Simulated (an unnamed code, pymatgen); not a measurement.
**Powder patterns of BaTi3Ni with pymatgen**

Wanted: positions, intensities and indices of the lines of BaTi3Ni. A made-up structure: cell and coordinates come from a PBE relaxation of a made-up starting structure.

Library: pymatgen 2026.9.24; kinematic powder X-ray diffraction, neutral independent atoms without anomalous dispersion, Lorentz-polarisation factor of an unpolarised beam without monochromator. For the neutron runs: kinematic powder neutron diffraction, constant wavelength, bound coherent scattering lengths of natural elements, Lorentz factor 1/(sin² θ cos θ), nuclear scattering alone.

## Run 1: Cu Kα (mean) X-rays, λ = 1.54184 Å

sample.cif:

```cif
data_sample
_cell_length_a 4.46928
_cell_length_b 4.46928
_cell_length_c 11.56206
_cell_angle_alpha 90.0000
_cell_angle_beta 90.0000
_cell_angle_gamma 90.0000
_space_group_name_H-M_alt 'I-4m2'
_space_group_IT_number 119
loop_
_space_group_symop_operation_xyz
  'x,y,z'
  'y,-x,-z'
  '-x,-y,z'
  '-y,x,-z'
  '-x,y,z'
  '-y,-x,-z'
  'x,-y,z'
  'y,x,-z'
  'x+1/2,y+1/2,z+1/2'
  'y+1/2,-x+1/2,-z+1/2'
  '-x+1/2,-y+1/2,z+1/2'
  '-y+1/2,x+1/2,-z+1/2'
  '-x+1/2,y+1/2,z+1/2'
  '-y+1/2,-x+1/2,-z+1/2'
  'x+1/2,-y+1/2,z+1/2'
  'y+1/2,x+1/2,-z+1/2'
loop_
_atom_site_label
_atom_site_type_symbol
_atom_site_fract_x
_atom_site_fract_y
_atom_site_fract_z
_atom_site_occupancy
  Ba1 Ba 0.000000 0.000000 0.000000 1
  Ni1 Ni 0.500000 0.000000 0.250000 1
  Ti1 Ti 0.000000 0.500000 0.250000 1
  Ti2 Ti 0.000000 0.000000 0.34558 1
```

Contents of run.py:

```python
from pymatgen.analysis.diffraction.xrd import XRDCalculator
from pymatgen.core import Structure

s = Structure.from_file("sample.cif")
print(s.composition.formula, "|", len(s), "sites | density %.3f g/cm^3" % s.density)
calc = XRDCalculator(wavelength="CuKa", debye_waller_factors={"Ba": 0.54, "Ni": 0.58, "Ti": 0.77})
pat = calc.get_pattern(s, two_theta_range=(0, 65))
from math import pi
print("  2theta        Q        d        I  hkl")
for tt, d, i, hkls in zip(pat.x, pat.d_hkls, pat.y, pat.hkls):
    if i >= 1:
        print(f"{tt:8.3f} {2 * pi / d:8.4f} {d:8.4f} {i:8.2f}  " + " ".join("(" + " ".join(map(str, h["hkl"])) + ")x%d" % h["multiplicity"] for h in hkls))
```

```console
$ python run.py
```

```text
Ba2 Ti6 Ni2 | 10 sites | density 4.884 g/cm^3
  2theta        Q        d        I  hkl
  15.327   1.0869   5.7810     1.23  (0 0 2)x2
  21.314   1.5072   4.1687    30.08  (1 0 1)x8
  28.239   1.9882   3.1603    15.87  (1 1 0)x4
  30.631   2.1527   2.9187   100.00  (1 0 3)x8
  30.937   2.1737   2.8905    14.61  (0 0 4)x2
  32.283   2.2659   2.7730    75.62  (1 1 2)x8
  40.362   2.8117   2.2346    50.85  (2 0 0)x4
  42.378   2.9458   2.1329     1.76  (1 1 4)x8
  44.094   3.0593   2.0538    10.03  (1 0 5)x8
  46.087   3.1902   1.9695     8.21  (2 1 1)x16
  47.164   3.2606   1.9270     1.49  (0 0 6)x2
  51.506   3.5412   1.7743    41.08  (2 1 3)x16
  51.705   3.5540   1.7679    12.81  (2 0 4)x8
  55.883   3.8189   1.6453    33.23  (1 1 6)x8
  58.403   3.9764   1.5801    15.13  (2 2 0)x4
  61.303   4.1551   1.5121     7.24  (2 1 5)x16
  62.900   4.2524   1.4775     1.66  (3 0 1)x8
  63.777   4.3055   1.4593     2.32  (2 0 6)x8
  64.473   4.3475   1.4453     3.11  (0 0 8)x2
```

Time and hardware: 1.2 s on 4 threads of Arm Neoverse V2, with other jobs on the host, peak memory 0.18 GiB.

19 lines are printed; the strongest is 103 at 30.63° (d = 2.919 Å).

## Run 2: neutrons of λ = 1.594 Å

File run.py:

```python
from pymatgen.analysis.diffraction.neutron import NDCalculator
from pymatgen.core import Structure

s = Structure.from_file("sample.cif")
print(s.composition.formula, "|", len(s), "sites | density %.3f g/cm^3" % s.density)
calc = NDCalculator(wavelength=1.594, debye_waller_factors={"Ba": 0.63, "Ni": 0.83, "Ti": 0.87})
pat = calc.get_pattern(s, two_theta_range=(5, 70))
from math import pi
print("  2theta        Q        d        I  hkl")
for tt, d, i, hkls in zip(pat.x, pat.d_hkls, pat.y, pat.hkls):
    if i >= 0.1:
        print(f"{tt:8.3f} {2 * pi / d:8.4f} {d:8.4f} {i:8.2f}  " + " ".join("(" + " ".join(map(str, h["hkl"])) + ")x%d" % h["multiplicity"] for h in hkls))
```

```console
$ python run.py
```

```text
Ba2 Ti6 Ni2 | 10 sites | density 4.884 g/cm^3
  2theta        Q        d        I  hkl
  22.044   1.5072   4.1687   100.00  (1 0 1)x8
  29.215   1.9882   3.1603     7.94  (1 1 0)x4
  31.694   2.1527   2.9187    34.65  (1 0 3)x8
  32.011   2.1737   2.8905    12.91  (0 0 4)x2
  33.407   2.2659   2.7730    34.15  (1 1 2)x8
  41.790   2.8117   2.2346     1.39  (2 0 0)x4
  43.884   2.9458   2.1329     1.06  (1 1 4)x8
  45.668   3.0593   2.0538    20.10  (1 0 5)x8
  47.741   3.1902   1.9695    44.19  (2 1 1)x16
  48.862   3.2606   1.9270     1.21  (0 0 6)x2
  53.383   3.5412   1.7743    25.33  (2 1 3)x16
  53.592   3.5540   1.7679    19.25  (2 0 4)x8
  57.949   3.8189   1.6453     1.99  (1 1 6)x8
  60.582   3.9764   1.5801     0.71  (2 2 0)x4
  61.918   4.0555   1.5493    15.83  (1 0 7)x8
  63.615   4.1551   1.5121    21.79  (2 1 5)x16
  65.287   4.2524   1.4775    12.46  (3 0 1)x8
  66.205   4.3055   1.4593     2.75  (2 0 6)x8
  66.934   4.3475   1.4453     1.44  (0 0 8)x2
  68.655   4.4457   1.4133     3.07  (3 1 0)x8
  69.998   4.5217   1.3896     7.78  (3 0 3)x8
```

It took 1.2 s on 4 threads of Arm Neoverse V2, with other jobs on the host, peak memory 0.18 GiB.

21 lines are printed; the strongest is 101 at 22.04° (d = 4.169 Å).

## Run 3

File POSCAR:

```
sample
1.0
    4.4692770600     0.0000000000     0.0000000000
    0.0000000000     4.4692770600     0.0000000000
    0.0000000000     0.0000000000    11.5620610700
Ba Ni Ti
2 2 6
Direct
0.00000000 0.00000000 0.00000000
0.50000000 0.50000000 0.50000000
0.50000000 0.00000000 0.25000000
0.00000000 0.50000000 0.75000000
0.00000000 0.50000000 0.25000000
0.00000000 0.00000000 0.34558000
0.50000000 0.50000000 0.15442000
0.50000000 0.00000000 0.75000000
0.50000000 0.50000000 0.84558000
0.00000000 0.00000000 0.65442000
```

File run.py:

```python
from pymatgen.analysis.diffraction.xrd import XRDCalculator
from pymatgen.core import Structure

s = Structure.from_file("POSCAR")
print(s.composition.formula, "|", len(s), "sites | density %.3f g/cm^3" % s.density)
calc = XRDCalculator(wavelength=0.154)
pat = calc.get_pattern(s, two_theta_range=(10, 90))
rows = sorted(zip(pat.y, pat.x, pat.d_hkls, pat.hkls), key=lambda r: -r[0])[:25]
print("the strongest lines\n     I   2theta       d  hkl")
for i, tt, d, hkls in rows:
    print("%6.1f %8.3f %7.4f  " % (i, tt, d) + " ".join("(" + " ".join(map(str, h["hkl"])) + ")x%d" % h["multiplicity"] for h in hkls))
```

```console
$ python run.py
```

```text
Ba2 Ti6 Ni2 | 10 sites | density 4.884 g/cm^3
the strongest lines
     I   2theta       d  hkl
 100.0   10.147  0.8707  (5 0 3)x8 (4 3 3)x16
  98.4   11.077  0.7978  (5 1 6)x16
  67.6   10.750  0.8220  (4 2 8)x16
  67.0   12.413  0.7122  (5 3 6)x16
  59.6   14.732  0.6006  (7 1 6)x16 (5 5 6)x8
  58.8   10.195  0.8666  (5 1 2)x16
  54.5   12.399  0.7130  (3 1 14)x16
  52.2   12.747  0.6936  (4 2 12)x16
  52.1   10.892  0.8113  (5 2 3)x16
  47.7   10.666  0.8285  (4 1 9)x16
  47.7   12.048  0.7337  (5 0 9)x8 (4 3 9)x16
  46.6   10.742  0.8226  (2 2 12)x8
  40.2   11.060  0.7990  (1 1 14)x8
  37.1   64.188  0.1449  (29 3 26)x16 (27 11 26)x16 (25 15 26)x16
  37.0   56.347  0.1631  (25 5 26)x16 (23 11 26)x16 (19 17 26)x16
  36.5   11.633  0.7598  (5 3 2)x16
  35.5   60.515  0.1528  (29 3 6)x16 (27 11 6)x16 (25 15 6)x16
  35.4   12.249  0.7217  (6 1 3)x16
  34.5   12.511  0.7067  (6 2 0)x8
  33.4   71.596  0.1316  (25 5 58)x16 (23 11 58)x16 (19 17 58)x16
  32.7   64.759  0.1438  (25 5 46)x16 (23 11 46)x16 (19 17 46)x16
  32.4   15.767  0.5614  (7 3 6)x16
  32.2   52.343  0.1746  (25 5 6)x16 (23 11 6)x16 (19 17 6)x16
  32.0   14.720  0.6011  (5 1 14)x16
  31.0   16.134  0.5487  (8 1 3)x16 (7 4 3)x16
```

It took 9.1 s on 4 threads of Arm Neoverse V2, with other jobs on the host, peak memory 0.67 GiB.

What went wrong?

The fault: wavelength typed in nm, read as angstrom. Wavelengths are read in Å: 0.154 nm is 1.54 Å. At a tenth of the wavelength every line of note sits under 10° and the range holds only very high orders. This output isn't the pattern of the compound under the conditions meant.

**Reading.** The cell of run 1 is tetragonal, I-4m2. All indices obey h+k+l=2n, so the lattice is body-centred (I). The space group sets no further condition on zones or rows. Absences alone leave I4, I-4, I4/m, I422, I4mm, I-4m2, I-42m and I4/mmm; intensities must choose among them.

[Logs are printed without paths, hosts, clocks, repeated set-up lines and the standing remarks that a program may print on its own settings, such as how far it seeks lower states.]

[A formula made up here can match a known compound.]
